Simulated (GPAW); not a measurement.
## zigzag Fe chain, bond 2.458 A: from the magnetic state to anisotropy

Aim: the anisotropy of zigzag Fe chain, bond 2.458 A from the Kohn–Sham states of one collinear run.

Calculated with GPAW 26.7.0; PBE; plane waves with GPAW's PAW setups, scalar-relativistic.

### Step 1. The structure

The cell holds 2 atoms: 2 Fe. Its edges and angles: a = 12.000 Å, b = 12.000 Å, c = 2.950 Å, α = 90.0°, β = 90.0°, γ = 90.0°. model lattice. Vacuum lies along a and b. The structure's axis is c.

### Step 2. Ground-state run

All later steps read the density of this run.

order1.py

```python
import json
import numpy as np
from ase import Atoms
from ase.parallel import paropen, parprint
from gpaw import GPAW

atoms = Atoms(['Fe', 'Fe'],
    cell=[[12.0, 0.0, 0.0],
         [0.0, 12.0, 0.0],
         [0.0, 0.0, 2.9496]],
    scaled_positions=[[0.41806667, 0.5, 0.0],
         [0.58193333, 0.5, 0.5]],
    pbc=True,
    magmoms=[2.8, 2.8])
atoms.calc = GPAW(mode={'name': 'pw', 'ecut': 550},
    xc='PBE',
    kpts={'size': (1, 1, 10), 'gamma': True},
    occupations={'name': 'fermi-dirac', 'width': 0.05},
    convergence={'density': 1e-05, 'energy': 1e-05},
    maxiter=200,
    txt='order1.txt')
e = atoms.get_potential_energy(force_consistent=True)
res = {'free_energy': e, 'energy_sigma0': atoms.get_potential_energy(), 'fermi_energy': atoms.calc.get_fermi_level()}
res['moments'] = atoms.get_magnetic_moments().tolist()
res['total'] = atoms.get_magnetic_moment()
parprint('site moments (muB):', np.round(res['moments'], 3))
parprint(f"total moment: {res['total']:.3f} muB")
parprint(f'free energy: {e:.6f} eV')
atoms.calc.write('order1.gpw')
with paropen('results.json', 'w') as f:
    json.dump(res, f)
```

Launch:

```console
$ OMP_NUM_THREADS=1 python3 order1.py > order1.log
```

The log of the run:

```text
site moments (muB): [3.055 3.055]
total moment: 6.800 muB
free energy: -12.983574 eV

--- order1.txt ---
Input parameters:
  mode=PW(ecut=550),
  convergence={'density': 1e-05, 'energy': 1e-05},
  kpts=MonkhorstPack(size=(1, 1, 10), gamma=True),
  maxiter=200,
  occupations=Occupations(name='fermi-dirac', width=0.05),
  xc=XC(name='PBE')

Diagonalizing LCAO Hamiltonian
Converting LCAO to pw mode
        .----------------------------.
       /|                            |
      / |                            |
     /  |                            |
    /   .----------------------------.
   /   /                            /
  /   /              Fe            /
 *   /                            /
 |  /            Fe              /
 | /                            /
 |/                            /
 *----------------------------*

Atoms  # Å, Bohr magnetons
|   | symbol |        x |        y |        z |    initial magnetic moments |
|---|--------|----------|----------|----------|-----------------------------|
| 0 |     Fe | 5.016800 | 6.000000 | 0.000000 | ( 0.0000,  0.0000,  2.8000) |
| 1 |     Fe | 6.983200 | 6.000000 | 1.474800 | ( 0.0000,  0.0000,  2.8000) |

Unit cell  # Å
| periodic |         x |         y |        z |   lengths |    angles |
|----------|-----------|-----------|----------|-----------|-----------|
|      yes | 12.000000 |  0.000000 | 0.000000 | 12.000000 | 90.000000 |
|      yes |  0.000000 | 12.000000 | 0.000000 | 12.000000 | 90.000000 |
|      yes |  0.000000 |  0.000000 | 2.949600 |  2.949600 | 90.000000 |

Number of symmetries: 4

BZ-sampling:
  Number of BZ points: 10
  Number of IBZ points: 6

  Monkhorst-Pack size: [1, 1, 10]
  Monkhorst-Pack shift: [0.0, 0.0, 0.05]

Plane wave coefficients: 12515
Cutoff: 550.0 eV

Spin-components: 2 (collinear spins)
Bands:           17
Projectors:      12
Spin-degeneracy: 1
Datatype:        complex128

Parallelization:
  kpt:    1
  domain: 1
  band:   1

Density:
  Valence electrons: 16.0
  Components: 2
  Grid points: [70 70 16]
  Charge: 0.0  # |e|

Potential:
  Grid points: [70 70 16]

[... setups left out ...]
Reference energy: -69238.909200  # eV

eigensolver:
  PPCG
  Converge bands: occupied
  niter=2

density mixing:
  MSR1-Mixer
  Pratt-step length: 0.05
  Maximum mixing coefficient: 0.75
  Old densities: 10
  SVD Regularization: 0.005
  Good broyden scale: 1.0
  Trust region scale: 1.0
  Backstep threshold: 4.0
  History deletion threshold: 6.0
  Fourier metric: weight=20.0, sigma=0.015

occupation numbers:
  Fermi-Dirac:
    width: 0.0500  # eV

poisson solver:
  ecut: 4400.0  # eV

xc functional:
  name: PBE with 2 nearest neighbor stencil

convergence criteria:
- Maximum integral of absolute [dens]ity change: 1e-05 electrons / valence electron
- Maximum [total energy] change in last 3 cyles: 1e-05 eV / valence electron
- Maximum integral of absolute [eigenst]ate change: 4e-08 eV^2 / valence electron
maximum number of iterations: 200

SCF iterations
|iter     |      energy | eigst |  dens |  magmom |
|---------|-------------|-------|-------|---------|
|iter:   1|       0s |  -14.619961 | +0.10 |       |  +5.6099|
|iter:   2|       3s |  -13.933617 | -1.29 | -0.63 |  +5.6191|
|iter:   3|       6s |  -12.888426 | -0.19 | -0.68 |  +5.7046|
|iter:   4|       9s |  -12.847804 | -0.96 | -0.83 |  +6.0251|
|iter:   5|      11s |  -13.897037 | -1.23 | -1.03 |  +6.1991|
|iter:   6|      14s |  -23.044005 | -0.02 | -0.50 |  +6.1131|
|iter:   7|      17s |  -18.238441 | +0.42 | -0.15 |  +5.8609|
|iter:   8|      20s |  -12.811536 | -0.62 | -0.23 |  +5.9471|
|iter:   9|      23s |  -12.915222 | -2.02 | -1.03 |  +6.2962|
|iter:  10|      26s |  -12.960360 | -1.96 | -1.22 |  +6.6363|
|iter:  11|      30s |  -12.954910 | -2.84 | -1.51 |  +6.5707|
|iter:  12|      33s |  -12.956014 | -3.47 | -1.55 |  +6.5387|
|iter:  13|      36s |  -12.966732 | -2.93 | -1.55 |  +6.6293|
|iter:  14|      40s |  -12.966392 | -4.45 | -1.77 |  +6.6181|
|iter:  15|      43s |  -12.976968 | -3.07 | -1.74 |  +6.6880|
|iter:  16|      47s |  -12.969638 | -3.27 | -1.56 |  +6.6999|
|iter:  17|      50s |  -12.970881 | -3.26 | -1.90 |  +6.8012|
|iter:  18|      55s |  -12.972279 | -3.42 | -2.05 |  +6.7896|
|iter:  19|      59s |  -12.972284 | -4.59 | -2.12 |  +6.7917|
|iter:  20|      63s |  -12.972626 | -4.24 | -2.26 |  +6.8017|
|iter:  21|      66s |  -12.972623 | -5.26 | -2.86 |  +6.8014|
|iter:  22|      70s |  -12.972624c| -5.75 | -3.00 |  +6.8005|
|iter:  23|      74s |  -12.972626c| -6.36 | -3.41 |  +6.7998|
|iter:  24|      78s |  -12.972628c| -6.65 | -3.80 |  +6.7998|
|iter:  25|      81s |  -12.972629c| -7.51c| -4.31 |  +6.7997|
|iter:  26|      82s |  -12.972629c| -7.72c| -4.63 |  +6.7997|
|iter:  27|      84s |  -12.972629c| -7.81c| -4.52 |  +6.7997|
|iter:  28|      86s |  -12.972629c| -7.88c| -4.76 |  +6.7997|
|iter:  29|      88s |  -12.972629c| -8.25c| -5.27c|  +6.7997|

Converged in 29 steps
Energy contributions relative to reference atoms: (reference = -69238.909200)

Energy contributions:
  Kinetic:          21.312052
  Coulomb:         -17.645389
  Zero:             -0.058227
  External:          0.000000
  Xc:              -16.570120
  Entropy:          -0.021890
  Spinorbit:         0.000000
  ----------------------------
  Free energy:     -12.983574
  Extrapolated:    -12.972629

dipole moment: (-0.000114, -0.000118, -7.126776)  # |e|*Ang

Total magnetic moment: (0.000000, 0.000000, 6.799700)

Local magnetic moments
|        x |        y |        z |
|----------|----------|----------|
| 0.000000 | 0.000000 | 3.054511 |  # Fe   0
| 0.000000 | 0.000000 | 3.054512 |  # Fe   1

Fermi level: -2.912
Eigenvalues  # (at kpt = [0.000, 0.000, 0.000])
| band index |      eig [eV] | occ [0-1] |      eig [eV] | occ [0-1] |
|------------|---------------|-----------|---------------|-----------|
|          0 |        -7.474 |     1.000 |        -6.811 |     1.000 |
|          1 |        -6.752 |     1.000 |        -4.591 |     1.000 |
|          2 |        -6.054 |     1.000 |        -3.619 |     1.000 |
|          3 |        -5.907 |     1.000 |        -3.174 |     0.995 |
|          4 |        -5.729 |     1.000 |        -3.026 |     0.907 |
|          5 |        -5.461 |     1.000 |        -2.377 |     0.000 |
|          6 |        -5.304 |     1.000 |        -2.347 |     0.000 |
|          7 |        -5.244 |     1.000 |        -2.263 |     0.000 |
|          8 |        -5.158 |     1.000 |        -2.034 |     0.000 |
|          9 |        -4.932 |     1.000 |        -2.026 |     0.000 |
|         10 |        -4.182 |     1.000 |        -1.849 |     0.000 |
|         11 |        -4.021 |     1.000 |        -1.523 |     0.000 |
|         12 |        -2.162 |     0.000 |        -1.219 |     0.000 |
|         13 |        -1.191 |     0.000 |        -0.500 |     0.000 |
|         14 |         0.315 |     0.000 |         0.738 |     0.000 |
|         15 |         0.604 |     0.000 |         1.049 |     0.000 |
|         16 |         1.286 |     0.000 |         1.530 |     0.000 |

No gap
No difference between direct/indirect transitions
```

It took 95 s on 1 MPI rank of AMD EPYC 7R43, shared host; peak memory 0.38 GiB.

This step gave:

```yaml
magnetization: 6.800 μB
final_state: ferromagnetic
largest_moment: 3.055 μB
```

After 29 cycles the largest moment stands at 3.05 μB.

### Step 3. More states at fixed density

The steps that follow sum over empty states, which the ground-state run does not converge; 18 states a spin are converged here at the frozen density and written with their wave functions.

It starts from the saved density of the lowest of the states tried.

nscf.py

```python
from gpaw import GPAW

calc = GPAW('order1.gpw').fixed_density(
    kpts={'size': (1, 1, 12), 'gamma': True},
    nbands=22,
    convergence={'bands': 18, 'eigenstates': 1e-9},
    parallel={'domain': 1},
    txt='nscf.txt')
calc.write('nscf.gpw', mode='all')
```

Launch:

```console
$ OMP_NUM_THREADS=1 python3 nscf.py > nscf.log
```

The log of the run:

```text
Input parameters:
  mode=PW(ecut=550),
  convergence={'bands': 18, 'eigenstates': 1e-09},
  gpts=array([70, 70, 16]),
  kpts=MonkhorstPack(size=(1, 1, 12), gamma=True),
  maxiter=200,
  nbands=22,
  occupations=Occupations(name='fermi-dirac', width=0.05),
  parallel={'domain': 1},
  xc=XC(name='PBE')
```

Run time: 54 s. Hardware: 1 MPI rank; peak memory 0.42 GiB.

### Step 4. Easy axis by the force theorem

Spin–orbit coupling is added in the basis of the saved states for each direction of the moments. The change in the band energy is the anisotropy energy, with no new self-consistent run.

anisotropy.py

```python
import json
import numpy as np
from ase.parallel import paropen, parprint
from gpaw import GPAW
from gpaw.spinorbit import soc_eigenstates

calc = GPAW('nscf.gpw')
angles = [[0.0, 0.0], [90.0, 0.0], [90.0, 90.0], [90.0, 45.0], [54.7356, 45.0], [45.0, 0.0], [15.0, 0.0], [30.0, 0.0], [60.0, 0.0], [75.0, 0.0]]  # theta, phi in degrees
res = {'rows': []}
for scale in [1.0]:
    e0 = None
    for theta, phi in angles:
        soc = soc_eigenstates(calc, n2=18, scale=scale, theta=theta, phi=phi)
        e = soc.calculate_band_energy()
        e0 = e if e0 is None else e0
        orbital = soc.get_orbital_magnetic_moments()
        res['rows'].append([scale, theta, phi, 1000 * (e - e0), orbital.tolist()])
        parprint(f'scale {scale} theta {theta:6.1f} phi {phi:6.1f}  dE = {1000 * (e - e0):9.4f} meV  |L| =', np.round(np.linalg.norm(orbital, axis=1), 4))
with paropen('results.json', 'w') as f:
    json.dump(res, f)
```

Launch:

```console
$ OMP_NUM_THREADS=1 python3 anisotropy.py > anisotropy.log
```

The log of the run:

```text
scale 1.0 theta    0.0 phi    0.0  dE =    0.0000 meV  |L| = [0.1103 0.1103]
scale 1.0 theta   90.0 phi    0.0  dE =    0.4112 meV  |L| = [0.1005 0.1005]
scale 1.0 theta   90.0 phi   90.0  dE =   -0.6332 meV  |L| = [0.1093 0.1093]
scale 1.0 theta   90.0 phi   45.0  dE =   -0.1112 meV  |L| = [0.105 0.105]
scale 1.0 theta   54.7 phi   45.0  dE =   -0.0713 meV  |L| = [0.1067 0.1067]
scale 1.0 theta   45.0 phi    0.0  dE =    0.2102 meV  |L| = [0.1053 0.1053]
scale 1.0 theta   15.0 phi    0.0  dE =    0.0287 meV  |L| = [0.1096 0.1096]
scale 1.0 theta   30.0 phi    0.0  dE =    0.1062 meV  |L| = [0.1078 0.1078]
scale 1.0 theta   60.0 phi    0.0  dE =    0.3118 meV  |L| = [0.1029 0.1029]
scale 1.0 theta   75.0 phi    0.0  dE =    0.3848 meV  |L| = [0.1012 0.1012]
```

Run time: 3 s. Hardware: 1 MPI rank; peak memory 0.22 GiB.

Theta from the Cartesian z axis, phi from x; spin up lies along the direction. Anisotropy, by row:

| spin-orbit scale | theta (degrees) | phi (degrees) | band energy less that along z (meV a cell) | orbital moment of atom 1 along the direction (μB) | sum of orbital moments along the direction (μB a cell) |
| --- | --- | --- | --- | --- | --- |
| 1 | 0 | 0 | 0 | 0.1103 | 0.2206 |
| 1 | 90 | 0 | 0.4112 | 0.1005 | 0.201 |
| 1 | 90 | 90 | -0.6332 | 0.1093 | 0.2185 |
| 1 | 90 | 45 | -0.1112 | 0.1049 | 0.2098 |
| 1 | 54.74 | 45 | -0.07132 | 0.1066 | 0.2132 |
| 1 | 45 | 0 | 0.2102 | 0.1052 | 0.2104 |
| 1 | 15 | 0 | 0.02869 | 0.1096 | 0.2192 |
| 1 | 30 | 0 | 0.1062 | 0.1077 | 0.2154 |
| 1 | 60 | 0 | 0.3118 | 0.1028 | 0.2056 |
| 1 | 75 | 0 | 0.3848 | 0.1011 | 0.2023 |

### Step 5. Results

- state: ferromagnetic
- largest site moment: 3.05 μB
- spread of the directions' energies: 1.04 meV a cell
- easiest direction tried: theta 90°, phi 90°

**Reading.** About the ferromagnetic state the directions differ by 1.04 meV a cell, with theta 90°, phi 90° easiest. The anisotropy comes from the force theorem at a frozen potential; it needs a check on a finer mesh, and shape anisotropy is not in it.

[Logs and program files are shortened in this print: banners, set-up blocks, solver, clock and traceback lines can be left out without a mark of their own.]

[Logs are printed without paths, hosts, clocks, repeated set-up lines and the standing remarks that a program may print on its own settings, such as how far it seeks lower states.]

[Hosts, paths, dates, database ids (printed as entryN), source tags and the programs' standing remarks are cut or masked in the printed files.]

[Where a cell is said to come from a database of computed structures, the database is the Materials Project.]
